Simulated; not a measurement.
Computed results, one entry a study.

```xyz
3
Lattice="3.101 0.000 0.000 0.000 3.101 0.000 1.550 1.550 4.553" Properties=species:S:1:pos:R:3 pbc="T T T" subject="Electron–phonon scattering in MnW2 in the C11b ordering" method="DFT PBE, scalar-relativistic, plane waves, PAW" program="unnamed code" settings_of_one_run="cutoff 420 eV, 9×9×9 k-mesh, Gaussian occupations, smearing width 0.15 eV, collinear spin, 16×16×16 scattering mesh, 3×3×3 q-mesh, starting moments 1.32 0 0 μB" cost="10 runs, 29 min in all on 4 threads of Arm Neoverse V2, shared host (the runs of this entry)" notes="The structure was built from a prototype and need not be the compound’s stable phase. The run is spin-polarised, with a total moment of 0.96 μB a cell (absolute 1.53). The program’s warnings: phonon interpolation lacks quadrupole term. The resistivity is not converged: the component that moves most changes by 10 % between the two finest meshes at 300 K. No spin–orbit coupling, which matters for W. The structure is a hand-built model. In the run quoted no mode is imaginary at the wavevectors of the 3×3×3 mesh; wavevectors off that mesh are interpolated. Only scattering by harmonic phonons counts; impurities, grain boundaries, magnons and spin disorder and thermal expansion are left out. The magnetic order is the one started from and need not be the ground state. The structure was built by hand as an ordered model, and its stability against other phases was not tested." run="PBE, q 3×3×3, k 9×9×9, scattering 16×16×16" coupling_constant_lambda="spin up: 2.42; spin down: 0.610" log_mean_phonon_energy_omega_log="spin up: 11.0 meV; spin down: 13.8 meV" states_at_the_fermi_level="spin up: 2.50 states/eV/spin/cell; spin down: 0.820 states/eV/spin/cell" resistivity_at_300_k="26.8, 26.8, 23.7 μΩ cm (xx, yy, zz)" drude_plasma_energy="spin up: 4.39, 4.39, 4.32 eV (xx, yy, zz); spin down: 4.44, 4.44, 4.67 eV (xx, yy, zz)" resistivity_times_mean_free_path="6.33, 6.33, 6.41 × 10⁻¹⁶ Ω m² (xx, yy, zz)" hall_coefficient_at_300_k="18, 18, 16 (field along x, y, z) × 10⁻¹¹ m³/C" change_between_its_two_finest_scattering_meshes="λ 6 %, resistivity at 300 K 10 %" time_of_that_run="19 min"
Mn    0.000    0.000    0.000
W     3.101    3.101    3.074
W     1.550    1.550    1.479
```

[Logs are printed without paths, hosts, clocks, repeated set-up lines and the standing remarks that a program may print on its own settings, such as how far it seeks lower states.]

[Hosts, paths, dates, database ids (printed as entryN), source tags and the programs' standing remarks are cut or masked in the printed files.]
